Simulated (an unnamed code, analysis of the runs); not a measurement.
# From contact to tunnelling in a linear Pd chain, part 2 of 3

Aim: how does the conductance of a linear Pd chain fall as one bond is opened?

unnamed code; DFT RPBE, plane waves, PAW; relaxation of a chain's period (the session's first sound run).

So far, conductance of the junction (G₀): step 4 (the open system, stretch of the bond -0.2 Å, k-mesh 1×1×5) 2.41; step 5 (stretch of the bond 0.3 Å, k-mesh 1×1×4) 2.21. Also conductance of the lead as this run defines it (G₀): step 3 (bands of the perfect wire) 2.52.

## Step 6: Landauer integrals

This step: Landauer integrals over the computed T(E), interpolated linearly between its energies (analysis of the runs above).

Conductance and thermopower are moments of T(E) over the thermal window; sliding the window along E stands for a gate that leaves T(E) rigid.

This step gave:

* conductance at 300 K, interpolated from T(E): 2.214 G₀
* thermopower at 300 K: 0.2727 μV/K
* Lorenz number over L0: 1.023
* spin polarisation of the transmission: -56.50 %

T(E) held rigid; rough near sharp steps of T(E). Conductance at 300 K against shift of the leads' level:

shift of the leads' level (eV), conductance at 300 K (G₀) and a bar from the least value:
```
    -1.65       2.02 ###########
    -1.55       2.09 ############
    -1.45       2.17 #############
    -1.40       2.23 #############
    -1.30       2.30 ##############
    -1.20       2.45 ################
    -1.10       2.66 ##################
    -1.05       2.78 ###################
    -0.95       3.01 ######################
    -0.85       3.44 ##########################
    -0.75       3.20 ########################
    -0.65       3.23 ########################
    -0.60       3.40 ##########################
    -0.50       3.77 ##############################
    -0.40       3.40 ##########################
    -0.30       3.24 ########################
    -0.20       2.97 #####################
    -0.15       2.67 ##################
    -0.05       2.23 #############
     0.05       2.22 #############
     0.15       2.22 #############
     0.20       2.20 #############
     0.30       2.08 ############
     0.40       1.65 #######
     0.50       1.03 #
     0.60       0.98 
     0.65       0.98 
     0.75       0.99 
     0.85       0.99 
     0.95       0.99 
     1.05       0.99 
     1.10       0.99 
     1.20       0.99 
     1.30       1.00 
     1.40       1.00 
     1.45       1.00 
     1.55       1.00 
     1.65       1.00
```

T(E) held rigid; rough near sharp steps of T(E). Table of thermopower at 300 K by shift of the leads' level:

```
shift of the leads' level (eV)  thermopower at 300 K (μV/K)
                         -1.65                        -2.88
                         -1.55                        -2.40
                         -1.40                        -4.28
                         -1.30                        -2.30
                         -1.20                        -6.08
                         -1.10                        -6.02
                         -0.95                        -7.63
                         -0.85                        -4.36
                         -0.75                         6.04
                         -0.65                        -5.84
                         -0.50                        -1.63
                         -0.40                         9.28
                         -0.30                         2.40
                         -0.15                         16.9
                         -0.05                         4.74
                          0.05                       -0.386
                          0.15                        0.968
                          0.30                         7.70
                          0.40                         31.3
                          0.50                         16.6
                          0.65                      -0.0969
                          0.75                       -0.197
                          0.85                       -0.157
                          0.95                       -0.123
                          1.10                      -0.0846
                          1.20                      -0.0676
                          1.30                      -0.0557
                          1.40                      -0.0473
                          1.55                      -0.0388
                          1.65                      -0.0345
```

The two levels move by half the bias each and T(E) is held rigid. Current from the zero-bias T(E) against bias:

```
bias (V)  current from the zero-bias T(E) (μA)
   0.000                                     0
   0.100                                  17.2
   0.200                                  34.7
   0.300                                  53.0
   0.400                                  72.5
   0.500                                  92.9
   0.600                                   114
   0.700                                   134
   0.800                                   154
   0.900                                   173
   1.000                                   192
   1.100                                   210
   1.200                                   228
   1.300                                   244
   1.400                                   260
   1.500                                   276
   1.600                                   293
   1.700                                   310
   1.800                                   327
   1.900                                   343
   2.000                                   358
```

By hand, Mott's formula: S = −(π²k²T/3e) d ln T/dE, and π²k²T/3e = 7.33 μV/K × eV at 300 K. The computed T is 4.33 at -0.075 eV and 4.46 at +0.065 eV (both spins added), so d ln T/dE ≈ 0.207 per eV and S ≈ -1.52 μV/K, against 0.273 from the integrals.

The thermopower is 0.273 μV/K. The Lorenz ratio is 1.02, where the Wiedemann-Franz law gives 1. Moving the level by up to 0.1 eV either way gives -0.39 to 14 μV/K.

## Step 7: The open system, stretch of the bond 0.7 Å, k-mesh 1×1×4

This step: DFT RPBE, plane waves, PAW; transmission of a junction in a chain (unnamed code).

The bond is now opened by 0.7 Å, the other bonds kept.

The cell differs from the one that the last finished run ended in (c 30.160 → 30.560 Å).

Contents of input.yaml:

```yaml
crystal:
  lattice:
    - [7.5, 0.0, 0.0]
    - [0.0, 7.5, 0.0]
    - [0.0, 0.0, 30.559869797]
  atoms:
    - { symbol: Pd, position: [0.5, 0.5, 0.0], spin: 0.59 }
    - { symbol: Pd, position: [0.5, 0.5, 0.081424512], spin: 0.59 }
    - { symbol: Pd, position: [0.5, 0.5, 0.162849024], spin: 0.59 }
    - { symbol: Pd, position: [0.5, 0.5, 0.244273536], spin: 0.59 }
    - { symbol: Pd, position: [0.5, 0.5, 0.325698048], spin: 0.59 }
    - { symbol: Pd, position: [0.5, 0.5, 0.40712256], spin: 0.59 }
    - { symbol: Pd, position: [0.5, 0.5, 0.511452928], spin: 0.59 }
    - { symbol: Pd, position: [0.5, 0.5, 0.59287744], spin: 0.59 }
    - { symbol: Pd, position: [0.5, 0.5, 0.674301952], spin: 0.59 }
    - { symbol: Pd, position: [0.5, 0.5, 0.755726464], spin: 0.59 }
    - { symbol: Pd, position: [0.5, 0.5, 0.837150976], spin: 0.59 }
    - { symbol: Pd, position: [0.5, 0.5, 0.918575488], spin: 0.59 }
magnetization:
  spin_polarized: true
kpoints:
  mp_grid: { grid: [1, 1, 4] }
scf:
  occupations: { method: fermi_dirac, width: 0.05 }
hamiltonian:
  xc: rpbe
output:
  transmission:
    e_range: [-2, 2]
    de: 0.035
    kmesh: [1, 1]
    reduced_basis: true
    leads: [[11, 0]]
  dos: { projected: true, e_range: [-4, 3] }
  write_potential: true
  write_density: true
  volumetric_format: npy
```

Started as:

```sh
$ dft run input.yaml --threads 4 --pin off --max-ram 8192MiB --backend cpu --events-out ev --progress --plain --runs-dir out
```

Elapsed: 2 min, on 4 threads of Arm Neoverse V2, shared host; peak memory 3.7 GiB.

Table of transmission by energy, zero at the Fermi level:

```
energy (eV)  spin up  spin down
      -2.00    0.525      0.390
      -1.90    0.574      0.445
      -1.79    0.624      0.509
      -1.69    0.677      0.569
      -1.58    0.730      0.621
      -1.48    0.778      0.668
      -1.37    0.824      0.716
      -1.23    0.902      0.783
      -1.12     1.01      0.832
      -1.02     1.16      0.880
      -0.92     1.29      0.921
      -0.81     1.82       1.03
      -0.78     2.70       1.06
      -0.70     1.80       1.15
      -0.60     2.29       1.17
      -0.49     2.45       1.39
      -0.46     2.48       2.75
      -0.39     2.38       1.22
      -0.28     1.81       1.56
      -0.18     1.09       1.72
      -0.07    0.750       1.92
      -0.01    0.790       2.05
       0.07    0.821       2.11
       0.17    0.855       2.06
       0.28    0.878       1.79
       0.38    0.893       1.34
       0.48    0.904      0.862
       0.59    0.912      0.879
       0.69    0.920      0.895
       0.80    0.927      0.910
       0.91    0.935      0.922
       1.01    0.941      0.931
       1.11    0.947      0.938
       1.22    0.953      0.943
       1.36    0.959      0.949
       1.47    0.963      0.953
       1.57    0.967      0.957
       1.68    0.970      0.961
       1.78    0.974      0.964
       1.89    0.977      0.968
       1.99    0.980      0.970
```

The conductance is 1.42 G₀, with 1 spin-up and 4 spin-down channels open in the lead. The conductance is 0.64 times that of the last run that gave one. The lead's Hamiltonian steps by 22.1 meV, which the program lets pass, though it counts in the error estimate.

## Step 8: Transmission between the leads, stretch of the bond 1.2 Å, k-mesh 1×1×4

The bond is now opened by 1.2 Å, the other bonds kept.

The cell differs from the one that the last finished run ended in (c 30.560 → 31.060 Å).

input.yaml, the sections that differ from step 7:

```yaml
crystal:
  lattice:
    - [7.5, 0.0, 0.0]
    - [0.0, 7.5, 0.0]
    - [0.0, 0.0, 31.059869797]
  atoms:
    - { symbol: Pd, position: [0.5, 0.5, 0.0], spin: 0.59 }
    - { symbol: Pd, position: [0.5, 0.5, 0.080113745], spin: 0.59 }
    - { symbol: Pd, position: [0.5, 0.5, 0.16022749], spin: 0.59 }
    - { symbol: Pd, position: [0.5, 0.5, 0.240341234], spin: 0.59 }
    - { symbol: Pd, position: [0.5, 0.5, 0.320454979], spin: 0.59 }
    - { symbol: Pd, position: [0.5, 0.5, 0.400568724], spin: 0.59 }
    - { symbol: Pd, position: [0.5, 0.5, 0.519317531], spin: 0.59 }
    - { symbol: Pd, position: [0.5, 0.5, 0.599431276], spin: 0.59 }
    - { symbol: Pd, position: [0.5, 0.5, 0.679545021], spin: 0.59 }
    - { symbol: Pd, position: [0.5, 0.5, 0.759658766], spin: 0.59 }
    - { symbol: Pd, position: [0.5, 0.5, 0.83977251], spin: 0.59 }
    - { symbol: Pd, position: [0.5, 0.5, 0.919886255], spin: 0.59 }
# magnetization, kpoints, scf, hamiltonian, output: as in step 7
```

The job ended after 2.1 min (4 threads; peak memory 3.7 GiB).

The conductance is 0.670 G₀, with 1 spin-up and 4 spin-down channels open in the lead. The conductance is 0.47 times that of the last run that gave one. The lead's Hamiltonian steps by 32.0 meV, which the program calls too much for a lead. The largest term of the program's error estimate is 9 %.

## Step 9: The open system, stretch of the bond 1.8 Å, k-mesh 1×1×4

The bond is now opened by 1.8 Å, the other bonds kept.

The cell differs from the one that the last finished run ended in (c 31.060 → 31.660 Å).

Contents of input.yaml:

```yaml
crystal:
  lattice:
    - [7.5, 0.0, 0.0]
    - [0.0, 7.5, 0.0]
    - [0.0, 0.0, 31.659869797]
  atoms:
    - { symbol: Pd, position: [0.5, 0.5, 0.0], spin: 0.59 }
    - { symbol: Pd, position: [0.5, 0.5, 0.078595474], spin: 0.59 }
    - { symbol: Pd, position: [0.5, 0.5, 0.157190949], spin: 0.59 }
    - { symbol: Pd, position: [0.5, 0.5, 0.235786423], spin: 0.59 }
    - { symbol: Pd, position: [0.5, 0.5, 0.314381897], spin: 0.59 }
    - { symbol: Pd, position: [0.5, 0.5, 0.392977372], spin: 0.59 }
    - { symbol: Pd, position: [0.5, 0.5, 0.528427154], spin: 0.59 }
    - { symbol: Pd, position: [0.5, 0.5, 0.607022628], spin: 0.59 }
    - { symbol: Pd, position: [0.5, 0.5, 0.685618103], spin: 0.59 }
    - { symbol: Pd, position: [0.5, 0.5, 0.764213577], spin: 0.59 }
    - { symbol: Pd, position: [0.5, 0.5, 0.842809051], spin: 0.59 }
    - { symbol: Pd, position: [0.5, 0.5, 0.921404526], spin: 0.59 }
magnetization:
  spin_polarized: true
kpoints:
  mp_grid: { grid: [1, 1, 4] }
scf:
  occupations: { method: fermi_dirac, width: 0.05 }
hamiltonian:
  xc: rpbe
output:
  transmission:
    e_range: [-2, 2]
    de: 0.035
    kmesh: [1, 1]
    reduced_basis: true
    leads: [[11, 0]]
  dos: { projected: true, e_range: [-4, 3] }
  write_potential: true
  write_density: true
  volumetric_format: npy
  elf: true
```

It took 2.2 min on 4 threads; peak memory 3.9 GiB.

The transmission by energy, zero at the Fermi level:

```
energy (eV)  spin up  spin down
     -2.000   0.0162     0.0148
     -1.895   0.0182     0.0167
     -1.790   0.0206     0.0189
     -1.685   0.0232     0.0212
     -1.615   0.0250     0.0226
     -1.510   0.0278     0.0247
     -1.405   0.0305     0.0268
     -1.300   0.0332     0.0293
     -1.195   0.0365     0.0320
     -1.090   0.0410     0.0347
     -0.985   0.0484     0.0371
     -0.915   0.0555     0.0385
     -0.810   0.0751     0.0417
     -0.705    0.113     0.0460
     -0.600    0.274     0.0439
     -0.495    0.282     0.0466
     -0.425    0.269      0.414
     -0.390    0.253     0.0533
     -0.285    0.200      0.114
     -0.215    0.182      0.123
     -0.110    0.179      0.166
     -0.005    0.203      0.262
      0.100    0.234      0.402
      0.205    0.269      0.502
      0.275    0.293      0.522
      0.310    0.305      0.516
      0.415    0.339      0.442
      0.485    0.360      0.386
      0.590    0.388      0.386
      0.695    0.413      0.396
      0.800    0.436      0.412
      0.905    0.457      0.429
      1.010    0.476      0.447
      1.115    0.495      0.463
      1.185    0.508      0.474
      1.290    0.526      0.490
      1.395    0.545      0.508
      1.500    0.565      0.526
      1.605    0.585      0.544
      1.710    0.607      0.563
      1.815    0.629      0.583
      1.885    0.644      0.596
```

The conductance is 0.239 G₀, with 1 spin-up and 4 spin-down channels open in the lead. The conductance is 0.36 times that of the last run that gave one. The lead's Hamiltonian steps by 38.1 meV, which the program calls too much for a lead. The largest term of the program's error estimate is 20 %.

## Step 10: Conductance and thermopower from T(E)

This step: Landauer integrals over the computed T(E), interpolated linearly between its energies (analysis of the runs above).

Numbers from this step:

| Item | Value |
| --- | --- |
| conductance at 300 K, interpolated from T(E) | 0.2392 G₀ |
| thermopower at 300 K | -21.71 μV/K |
| Lorenz number over L0 | 1.008 |
| spin polarisation of the transmission | -13.51 % |

T(E) held rigid; rough near sharp steps of T(E). Conductance at 300 K against shift of the leads' level:

shift of the leads' level (eV), conductance at 300 K (G₀) and a bar:
```
    -1.65      0.023 
    -1.55      0.025 
    -1.45      0.028 
    -1.40      0.029 
    -1.30      0.031 
    -1.20      0.034 #
    -1.10      0.038 #
    -1.05      0.040 #
    -0.95      0.045 #
    -0.85      0.054 ##
    -0.75      0.071 ###
    -0.65      0.115 #####
    -0.60      0.143 #######
    -0.50      0.177 ########
    -0.40      0.207 ##########
    -0.30      0.160 #######
    -0.20      0.157 #######
    -0.15      0.165 ########
    -0.05      0.206 ##########
     0.05      0.277 ##############
     0.15      0.351 ##################
     0.20      0.379 ###################
     0.30      0.406 #####################
     0.40      0.393 ####################
     0.50      0.377 ###################
     0.60      0.389 ####################
     0.65      0.397 ####################
     0.75      0.415 #####################
     0.85      0.433 ######################
     0.95      0.451 #######################
     1.05      0.468 ########################
     1.10      0.477 #########################
     1.20      0.493 ##########################
     1.30      0.510 ###########################
     1.40      0.527 ###########################
     1.45      0.536 ############################
     1.55      0.554 #############################
     1.65      0.573 ##############################
```

T(E) held rigid; rough near sharp steps of T(E). Table of thermopower at 300 K by shift of the leads' level:

```
shift of the leads' level (eV)  thermopower at 300 K (μV/K)
                          -1.6                        -6.99
                          -1.4                        -6.05
                          -1.2                        -6.66
                          -1.0                        -9.38
                          -0.8                        -20.9
                          -0.6                        -22.2
                          -0.4                         19.2
                          -0.2                        -4.30
                           0.0                        -21.7
                           0.2                        -8.91
                           0.4                         4.34
                           0.6                        -2.82
                           0.8                        -3.16
                           1.0                        -2.76
                           1.2                        -2.48
                           1.4                        -2.44
                           1.6                        -2.46
```

The two levels move by half the bias each and T(E) is held rigid. The current from the zero-bias T(E) by bias:

```
bias (V)  current from the zero-bias T(E) (μA)
   0.000                                     0
   0.100                                  1.86
   0.200                                  3.76
   0.300                                  5.72
   0.400                                  7.76
   0.500                                  9.87
   0.600                                  12.0
   0.700                                  14.2
   0.800                                  16.5
   0.900                                  18.9
   1.000                                  21.1
   1.100                                  23.2
   1.200                                  25.3
   1.300                                  27.3
   1.400                                  29.2
   1.500                                  31.1
   1.600                                  33.0
   1.700                                  34.9
   1.800                                  36.8
   1.900                                  38.7
   2.000                                  40.6
```

The thermopower is -21.7 μV/K. The Lorenz ratio is 1.01, where the Wiedemann-Franz law gives 1. Moving the level by up to 0.1 eV either way gives -22 to -17 μV/K.

## Step 11: Transmission, stretch of the bond 2.5 Å, k-mesh 1×1×4

This step: DFT RPBE, plane waves, PAW; transmission of a junction in a chain (unnamed code).

The bond is now opened by 2.5 Å, the other bonds kept.

The cell differs from the one that the last finished run ended in (c 31.660 → 32.360 Å).

Contents of input.yaml:

```yaml
crystal:
  lattice:
    - [7.5, 0.0, 0.0]
    - [0.0, 7.5, 0.0]
    - [0.0, 0.0, 32.359869797]
  atoms:
    - { symbol: Pd, position: [0.5, 0.5, 0.0], spin: 0.59 }
    - { symbol: Pd, position: [0.5, 0.5, 0.076895318], spin: 0.59 }
    - { symbol: Pd, position: [0.5, 0.5, 0.153790636], spin: 0.59 }
    - { symbol: Pd, position: [0.5, 0.5, 0.230685954], spin: 0.59 }
    - { symbol: Pd, position: [0.5, 0.5, 0.307581273], spin: 0.59 }
    - { symbol: Pd, position: [0.5, 0.5, 0.384476591], spin: 0.59 }
    - { symbol: Pd, position: [0.5, 0.5, 0.538628091], spin: 0.59 }
    - { symbol: Pd, position: [0.5, 0.5, 0.615523409], spin: 0.59 }
    - { symbol: Pd, position: [0.5, 0.5, 0.692418727], spin: 0.59 }
    - { symbol: Pd, position: [0.5, 0.5, 0.769314046], spin: 0.59 }
    - { symbol: Pd, position: [0.5, 0.5, 0.846209364], spin: 0.59 }
    - { symbol: Pd, position: [0.5, 0.5, 0.923104682], spin: 0.59 }
magnetization:
  spin_polarized: true
kpoints:
  mp_grid: { grid: [1, 1, 4] }
scf:
  occupations: { method: fermi_dirac, width: 0.05 }
hamiltonian:
  xc: rpbe
output:
  transmission:
    e_range: [-2, 2]
    de: 0.035
    kmesh: [1, 1]
    reduced_basis: true
    leads: [[11, 0]]
  dos: { projected: true, e_range: [-4, 3] }
  write_potential: true
  write_density: true
  volumetric_format: npy
```

The job ended after 3 min (4 threads; peak memory 4 GiB).

The transmission by energy, zero at the Fermi level:

```
energy (eV)  spin up  spin down
     -2.000  0.00208    0.00211
     -1.895  0.00236    0.00238
     -1.790  0.00270    0.00269
     -1.685  0.00307    0.00302
     -1.615  0.00333    0.00323
     -1.510  0.00374    0.00354
     -1.405  0.00414    0.00387
     -1.300  0.00455    0.00423
     -1.195  0.00503    0.00463
     -1.090  0.00565    0.00503
     -0.985  0.00671    0.00538
     -0.915  0.00774    0.00558
     -0.810   0.0106    0.00596
     -0.705   0.0167    0.00643
     -0.600   0.0609    0.00613
     -0.495   0.0588    0.00640
     -0.390   0.0581    0.00833
     -0.285   0.0544     0.0243
     -0.215   0.0534     0.0257
     -0.110   0.0555     0.0367
     -0.005   0.0629     0.0673
      0.100   0.0738      0.125
      0.205   0.0881      0.185
      0.310    0.105      0.210
      0.415    0.122      0.184
      0.485    0.133      0.158
      0.590    0.150      0.158
      0.695    0.166      0.164
      0.800    0.181      0.174
      0.905    0.196      0.185
      1.010    0.211      0.197
      1.115    0.226      0.211
      1.185    0.237      0.220
      1.290    0.253      0.234
      1.395    0.270      0.250
      1.500    0.289      0.267
      1.605    0.310      0.285
      1.710    0.333      0.305
      1.815    0.357      0.326
      1.885    0.375      0.341
```

The conductance is 0.0680 G₀, with 1 spin-up and 4 spin-down channels open in the lead. The conductance is 0.28 times that of the last run that gave one. The lead's Hamiltonian steps by 40.3 meV, which the program calls too much for a lead. The largest term of the program's error estimate is 27 %.

[end of part 2 of 3]

[Logs are printed without paths, hosts, clocks, repeated set-up lines and the standing remarks that a program may print on its own settings, such as how far it seeks lower states.]

[Hosts, paths, dates, database ids (printed as entryN), source tags and the programs' standing remarks are cut or masked in the printed files.]
